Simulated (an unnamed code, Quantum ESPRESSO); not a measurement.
# Screening and band shifts of honeycomb BeS, 1 layer, part 2 of 6

How does honeycomb BeS, 1 layer respond to a gate-like field without added charge?

Quantum ESPRESSO 7.5; plane-wave DFT, PBE, GBRV ultrasoft pseudopotentials; geometry and cross-check by the unnamed code with PAW datasets.

So far: The starting structure; Geometry from the unnamed code.

**3. SCF with pw.x: no field**

The zero-field run is the reference. tefield and dipfield are on already, so that all runs share k-points and boundary.

Level of this step: plane-wave DFT, PBE, GBRV ultrasoft pseudopotentials (Quantum ESPRESSO 7.5).

f0.in

```
&control
  prefix = 'f0'
  outdir = './out'
  pseudo_dir = './pseudo'
  calculation = 'scf'
  tprnfor = .true.
  tefield = .true.
  dipfield = .true.
/
&system
  ibrav = 0
  nat = 2
  ntyp = 2
  ecutwfc = 40
  ecutrho = 200
  occupations = 'smearing'
  smearing = 'fd'
  degauss = 0.004
  edir = 3
  emaxpos = 0.97
  eopreg = 0.04
  eamp = 0.0
/
&electrons
  conv_thr = 1e-09
  mixing_beta = 0.4
  electron_maxstep = 120
  mixing_mode = 'plain'
/
ATOMIC_SPECIES
  S   32.0600  s_pbe_v1.4.uspp.F.UPF
  Be  9.0122  be_pbe_v1.4.uspp.F.UPF
CELL_PARAMETERS angstrom
  3.45435364144082 -0.00000000000000 -0.00000000000000
  -1.72717682072041 2.99155800714304 -0.00000000000000
  -0.00000000000000 -0.00000000000000 17.00000000000000
ATOMIC_POSITIONS crystal
  S   0.666666666667 0.333333333333 0.500000187071
  Be  0.333333333333 0.666666666667 0.499999812929
K_POINTS automatic
  12 12 1 0 0 0
```

Started as:

```bash
> OMP_NUM_THREADS=1 mpirun -n 2 pw.x -nk 2 -in f0.in > f0.out
```

Log:

```text
Program PWSCF v.7.5 starts
[citation notice left out]

     Parallel version (MPI & OpenMP), running on       2 processor cores
     Number of MPI processes:                 2
     Threads/MPI process:                     1

     MPI processes distributed on     1 nodes
[...]
Current dimensions of program PWSCF are:
     Max number of different atomic species (ntypx) = 10
     Max number of k-points (npk) =  40000
     Max angular momentum in pseudopotentials (lmaxx) =  4
     Presently no symmetry can be used with electric field

     K-points division:     npool     =       2
     Subspace diagonalization in iterative solution of the eigenvalue problem:
     a serial algorithm will be used

     G-vector sticks info
     --------------------
     sticks:   dense  smooth     PW     G-vecs:    dense   smooth      PW
     Sum         583     475    151                56635    40515    7713

     Using Slab Decomposition

     bravais-lattice index     =            0
     lattice parameter (alat)  =       6.5278  a.u.
     unit-cell volume          =    1185.5224 (a.u.)^3
     number of atoms/cell      =            2
     number of atomic types    =            2
     number of electrons       =        10.00
     number of Kohn-Sham states=            9
     kinetic-energy cutoff     =      40.0000  Ry
     charge density cutoff     =     200.0000  Ry
     scf convergence threshold =      1.0E-09
     mixing beta               =       0.4000
     number of iterations used =            8  plain     mixing
     Exchange-correlation=  SLA  PW   PBX  PBC
                           (   1   4   3   4   0   0   0)

     celldm(1)=   6.527782  celldm(2)=   0.000000  celldm(3)=   0.000000
     celldm(4)=   0.000000  celldm(5)=   0.000000  celldm(6)=   0.000000

     crystal axes: (cart. coord. in units of alat)
               a(1) = (   1.000000  -0.000000  -0.000000 )
               a(2) = (  -0.500000   0.866025  -0.000000 )
               a(3) = (  -0.000000  -0.000000   4.921326 )

     reciprocal axes: (cart. coord. in units 2 pi/alat)
               b(1) = (  1.000000  0.577350  0.000000 )
               b(2) = (  0.000000  1.154701  0.000000 )
               b(3) = (  0.000000  0.000000  0.203197 )

     PseudoPot. # 1 for S  read from file:
     ./pseudo/s_pbe_v1.4.uspp.F.UPF
     Pseudo is Ultrasoft + core correction, Zval =  6.0
     Generated by new atomic code, or converted to UPF format
     Using radial grid of  907 points,  6 beta functions with:
                l(1) =   0
                l(2) =   0
                l(3) =   1
                l(4) =   1
                l(5) =   2
                l(6) =   2
     Q(r) pseudized with  8 coefficients,  rinner =    1.300   1.300   1.300
                                                       1.300   1.300

     PseudoPot. # 2 for Be read from file:
     ./pseudo/be_pbe_v1.4.uspp.F.UPF
     Pseudo is Ultrasoft, Zval =  4.0
     Generated by new atomic code, or converted to UPF format
     Using radial grid of  769 points,  6 beta functions with:
                l(1) =   0
                l(2) =   0
                l(3) =   0
                l(4) =   1
                l(5) =   1
                l(6) =   2
     Q(r) pseudized with 10 coefficients,  rinner =    1.000   1.000   1.000
                                                       1.000   1.000

     atomic species   valence    mass     pseudopotential
     S                 6.00    32.06000     S ( 1.00)
     Be                4.00     9.01220     Be( 1.00)

     No symmetry found

   Cartesian axes

     site n.     atom                  positions (alat units)
         1        S      tau(   1) = (   0.5000000   0.2886751   2.4606639  )
         2        Be     tau(   2) = (  -0.0000000   0.5773503   2.4606620  )

     number of k points=    74  Fermi-Dirac smearing, width (Ry)=  0.0040
                       cart. coord. in units 2pi/alat
        k(    1) = (   0.0000000   0.0000000   0.0000000), wk =   0.0138889
        k(    2) = (   0.0000000   0.0962250   0.0000000), wk =   0.0277778
        k(    3) = (   0.0000000   0.1924501   0.0000000), wk =   0.0277778
        k(    4) = (   0.0000000   0.2886751   0.0000000), wk =   0.0277778
        k(    5) = (   0.0000000   0.3849002   0.0000000), wk =   0.0277778
        k(    6) = (   0.0000000   0.4811252   0.0000000), wk =   0.0277778
        k(    7) = (   0.0000000  -0.5773503   0.0000000), wk =   0.0138889
        k(    8) = (   0.0833333   0.0481125   0.0000000), wk =   0.0277778
        k(    9) = (   0.0833333   0.1443376   0.0000000), wk =   0.0277778
        k(   10) = (   0.0833333   0.2405626   0.0000000), wk =   0.0277778
[...]
k(   74) = (  -0.5000000  -0.8660254   0.0000000), wk =   0.0138889

     Dense  grid:    56635 G-vectors     FFT dimensions: (  30,  30, 150)

     Smooth grid:    40515 G-vectors     FFT dimensions: (  27,  27, 135)

     Initial potential from superposition of free atoms

     starting charge       9.9998, renormalised to      10.0000

     negative rho (up, down):  8.600E-05 0.000E+00

     Adding external electric field

     Computed dipole along edir(3) :
        Dipole               -0.0000 Ry au,         -0.0000 Debye
        Dipole field         -0.0000 Ry au,

        Potential amp.        0.0000 Ry
        Total length         30.8403 bohr

     Starting wfcs are    9 randomized atomic wfcs

     Self-consistent Calculation

     iteration #  1     ecut=    40.00 Ry     beta= 0.40
     Davidson diagonalization with overlap
     ethr =  1.00E-02,  avg # of iterations =  5.7

     Threshold (ethr) on eigenvalues was too large:
     Diagonalizing with lowered threshold

     Davidson diagonalization with overlap
     ethr =  7.62E-04,  avg # of iterations =  1.4

     negative rho (up, down):  8.022E-05 0.000E+00

     Adding external electric field

     Computed dipole along edir(3) :
        Dipole               -0.0000 Ry au,         -0.0001 Debye
        Dipole field         -0.0000 Ry au,

        Potential amp.        0.0000 Ry
        Total length         30.8403 bohr

     total energy              =     -52.46824678 Ry
     estimated scf accuracy    <       0.07829740 Ry

     iteration #  2     ecut=    40.00 Ry     beta= 0.40
[...]
negative rho (up, down):  8.209E-05 0.000E+00

[...]
Dipole               -0.0000 Ry au,         -0.0001 Debye
[...]
total energy              =     -52.47028064 Ry
     estimated scf accuracy    <       0.01381906 Ry

     iteration #  3     ecut=    40.00 Ry     beta= 0.40
[...]
negative rho (up, down):  8.424E-05 0.000E+00

[...]
Dipole                0.0001 Ry au,          0.0001 Debye
[...]
total energy              =     -52.47134971 Ry
     estimated scf accuracy    <       0.00137408 Ry

     iteration #  4     ecut=    40.00 Ry     beta= 0.40
[...]
c_bands:  1 eigenvalues not converged
     c_bands:  1 eigenvalues not converged
[...]
negative rho (up, down):  8.497E-05 0.000E+00

[...]
Dipole               -0.0001 Ry au,         -0.0002 Debye
[...]
total energy              =     -52.47149351 Ry
     estimated scf accuracy    <       0.00007349 Ry

     iteration #  5     ecut=    40.00 Ry     beta= 0.40
[...]
c_bands:  1 eigenvalues not converged
     c_bands:  1 eigenvalues not converged
     c_bands:  1 eigenvalues not converged
     c_bands:  1 eigenvalues not converged
[...]
negative rho (up, down):  8.531E-05 0.000E+00

[...]
Dipole                0.0000 Ry au,          0.0001 Debye
[...]
total energy              =     -52.47150370 Ry
     estimated scf accuracy    <       0.00000364 Ry

     iteration #  6     ecut=    40.00 Ry     beta= 0.40
[...]
negative rho (up, down):  8.577E-05 0.000E+00

[...]
Dipole               -0.0001 Ry au,         -0.0002 Debye
[...]
total energy              =     -52.47150517 Ry
     estimated scf accuracy    <       0.00000021 Ry

     iteration #  7     ecut=    40.00 Ry     beta= 0.40
[...]
negative rho (up, down):  8.597E-05 0.000E+00

[...]
Dipole                0.0000 Ry au,          0.0000 Debye
[...]
total energy              =     -52.47150523 Ry
     estimated scf accuracy    <       0.00000018 Ry

     iteration #  8     ecut=    40.00 Ry     beta= 0.40
[...]
negative rho (up, down):  8.608E-05 0.000E+00

[...]
Dipole               -0.0000 Ry au,         -0.0000 Debye
[...]
total energy              =     -52.47150524 Ry
     estimated scf accuracy    <       0.00000001 Ry

     iteration #  9     ecut=    40.00 Ry     beta= 0.40
[...]
negative rho (up, down):  8.615E-05 0.000E+00

[...]
Dipole               -0.0000 Ry au,         -0.0000 Debye
[...]
total energy              =     -52.47150525 Ry
     estimated scf accuracy    <          1.2E-09 Ry

     iteration # 10     ecut=    40.00 Ry     beta= 0.40
[...]
negative rho (up, down):  8.627E-05 0.000E+00

[...]
Dipole               -0.0000 Ry au,         -0.0000 Debye
[...]
End of self-consistent calculation

          k = 0.0000 0.0000 0.0000 (  5117 PWs)   bands (ev):

  -103.1244 -16.7257  -6.6198  -5.1218  -5.1218   0.4175   1.6372   1.8088
     2.0105

          k = 0.0000 0.0962 0.0000 (  5103 PWs)   bands (ev):

  -103.1244 -16.6706  -6.5376  -5.4795  -5.2494   0.5788   1.7321   1.8074
     2.0522

          k = 0.0000 0.1925 0.0000 (  5091 PWs)   bands (ev):

  -103.1244 -16.5126  -6.3293  -6.2973  -5.5619   0.9145   1.7308   1.9670
     2.4065

          k = 0.0000 0.2887 0.0000 (  5069 PWs)   bands (ev):

  -103.1243 -16.2758  -7.3194  -5.9267  -5.9223   1.0835   1.8578   1.9746
     2.9998

          k = 0.0000 0.3849 0.0000 (  5042 PWs)   bands (ev):

  -103.1243 -16.0080  -8.2098  -6.2415  -5.4667   1.0072   1.0079   2.6786
     3.8133

          k = 0.0000 0.4811 0.0000 (  5034 PWs)   bands (ev):

  -103.1242 -15.7855  -8.8326  -6.4486  -5.0476   0.2240   0.9183   3.6414
     4.6082

[...]
the Fermi energy is    -2.8676 ev

!    total energy              =     -52.47150525 Ry
     estimated scf accuracy    <          3.0E-10 Ry
     smearing contrib. (-TS)   =      -0.00000000 Ry
     internal energy E=F+TS    =     -52.47150525 Ry

     The total energy is F=E-TS. E is the sum of the following terms:
     one-electron contribution =    -162.68194351 Ry
     hartree contribution      =      77.46401796 Ry
     xc contribution           =     -13.51155508 Ry
     ewald contribution        =      46.25797538 Ry
     electric field correction =       0.00000000 Ry

     convergence has been achieved in  10 iterations

     negative rho (up, down):  8.627E-05 0.000E+00

     Forces acting on atoms (cartesian axes, Ry/au):

     atom    1 type  1   force =    -0.00000046    0.00000014   -0.00000090
     atom    2 type  2   force =     0.00000046   -0.00000014    0.00000090

     Total force =     0.000001     Total SCF correction =     0.000003
     SCF correction compared to forces is large: reduce conv_thr to get better values

[...]
=------------------------------------------------------------------------------=
   JOB DONE.
=------------------------------------------------------------------------------=
```

Numbers from this step:

```
free energy                          : -713.9112 eV
Fermi energy                         : -2.868 eV
dipole along the normal              : 0 e·Å
valence top, on the run's zero       : -4.568 eV
conduction bottom, on the run's zero : -0.09159 eV
gap by band count                    : 4.477 eV
```

The run needed 10 iterations to bring the estimated error under 1e-09 Ry.

**4. Potential by pp.x**

The vacuum level is read from the electrostatic potential (plot_num = 11), averaged over planes.

f0.pot.in

```
&inputpp
  prefix = 'f0'
  outdir = './out'
  filplot = 'f0.pot.dat'
  plot_num = 11
/
```

Started as:

```bash
> OMP_NUM_THREADS=1 mpirun -n 2 pp.x -in f0.pot.in > f0.pot.out
```

Read from the output:

```
slope of the potential above                                          : 2.47e-5 eV/Å
upper vacuum line continued to the top atoms, over the valence top    : 6.424 eV
slope of the potential below                                          : -2.14e-5 eV/Å
lower vacuum line continued to the bottom atoms, over the valence top : 6.424 eV
vacuum level at the upper face over the valence top of the mesh       : 6.424 eV
vacuum level at the lower face over the valence top of the mesh       : 6.424 eV
```

The vacuum is flat to 0.1 meV/Å, so its level is well defined. Inside the slab the curve depends on the local part of the pseudopotentials; only the vacuum level has a meaning of its own.

(Part 2 of 6 ends here.)

[Logs are printed without paths, hosts, clocks, repeated set-up lines and the standing remarks that a program may print on its own settings, such as how far it seeks lower states.]

[Hosts, paths, dates, database ids (printed as entryN), source tags and the programs' standing remarks are cut or masked in the printed files.]

[Maps of the electrostatic potential energy from the unnamed code leave out the sawtooth potential of an applied field or a dipole correction, so their vacuum need not be flat; planar profiles and work functions include it.]
